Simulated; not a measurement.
```cif
data_al3pd26
_symmetry_space_group_name_H-M 'P 1'
_symmetry_Int_Tables_number 1
_cell_length_a 2.7505
_cell_length_b 2.7505
_cell_length_c 72.1299
_cell_angle_alpha 90.000
_cell_angle_beta 90.000
_cell_angle_gamma 90.000
_cell_volume 545.68
loop_
_atom_site_label
_atom_site_type_symbol
_atom_site_fract_x
_atom_site_fract_y
_atom_site_fract_z
_atom_site_occupancy
Pd1 Pd 0.00000 0.00000 0.09705 1
Pd2 Pd 0.50000 0.50000 0.12401 1
Pd3 Pd 0.00000 0.00000 0.15097 1
Pd4 Pd 0.50000 0.50000 0.17794 1
Pd5 Pd 0.00000 0.00000 0.20490 1
Pd6 Pd 0.50000 0.50000 0.23187 1
Pd7 Pd 0.00000 0.00000 0.25883 1
Pd8 Pd 0.50000 0.50000 0.28579 1
Pd9 Pd 0.00000 0.00000 0.31276 1
Pd10 Pd 0.50000 0.50000 0.33972 1
Pd11 Pd 0.00000 0.00000 0.36669 1
Pd12 Pd 0.50000 0.50000 0.39365 1
Pd13 Pd 0.00000 0.00000 0.42061 1
Al14 Al 0.50000 0.50000 0.44929 1
Al15 Al 0.00000 0.00000 0.47968 1
Al16 Al 0.50000 0.50000 0.51007 1
Pd17 Pd 0.50000 0.50000 0.57939 1
Pd18 Pd 0.00000 0.00000 0.60635 1
Pd19 Pd 0.50000 0.50000 0.63331 1
Pd20 Pd 0.00000 0.00000 0.66028 1
Pd21 Pd 0.50000 0.50000 0.68724 1
Pd22 Pd 0.00000 0.00000 0.71421 1
Pd23 Pd 0.50000 0.50000 0.74117 1
Pd24 Pd 0.00000 0.00000 0.76813 1
Pd25 Pd 0.50000 0.50000 0.79510 1
Pd26 Pd 0.00000 0.00000 0.82206 1
Pd27 Pd 0.50000 0.50000 0.84903 1
Pd28 Pd 0.00000 0.00000 0.87599 1
Pd29 Pd 0.50000 0.50000 0.90295 1
_calc_subject 'Pd(100) + 3 layers Al(100) / 5.0 Å vacuum / Pd(100): current against voltage'
_calc_method 'plane-wave DFT, PBE, PAW files; density and current solved under bias between two reservoirs (Landauer), atoms on ideal sites; PAW set soft_1 (and 1 further level or step)'
_calc_program 'unnamed code'
_calc_settings_of_one_run 'cutoff 420 eV, 7×7×1 k-mesh, Fermi-Dirac occupations, smearing width 0.1 eV, lead face Pd(100), overlayer Al(100), overlayer layers 3, gap 5 A, plane to plane, PAW set soft 1'
_calc_cost '1 run, 33 min in all on 4 threads of Arm Neoverse V1, shared host (the runs of this entry)'
_calc_notes 'The program’s warnings: xc potential rough in thin density.'
_calc_conductance_at_0_v '3.1e13 S/m²'
_calc_current_density_at_minus_1_v '-4.56e13 A/m²'
_calc_current_density_at_minus_0p5_v '-1.82e13 A/m²'
_calc_current_density_at_0p5_v '1.42e13 A/m²'
_calc_current_density_at_1_v '3.00e13 A/m²'
_calc_voltage_drop_at_1_v '0.991 V'
```

[Logs are printed without paths, hosts, clocks, repeated set-up lines and the standing remarks that a program may print on its own settings, such as how far it seeks lower states.]

[Hosts, paths, dates, database ids (printed as entryN), source tags and the programs' standing remarks are cut or masked in the printed files.]
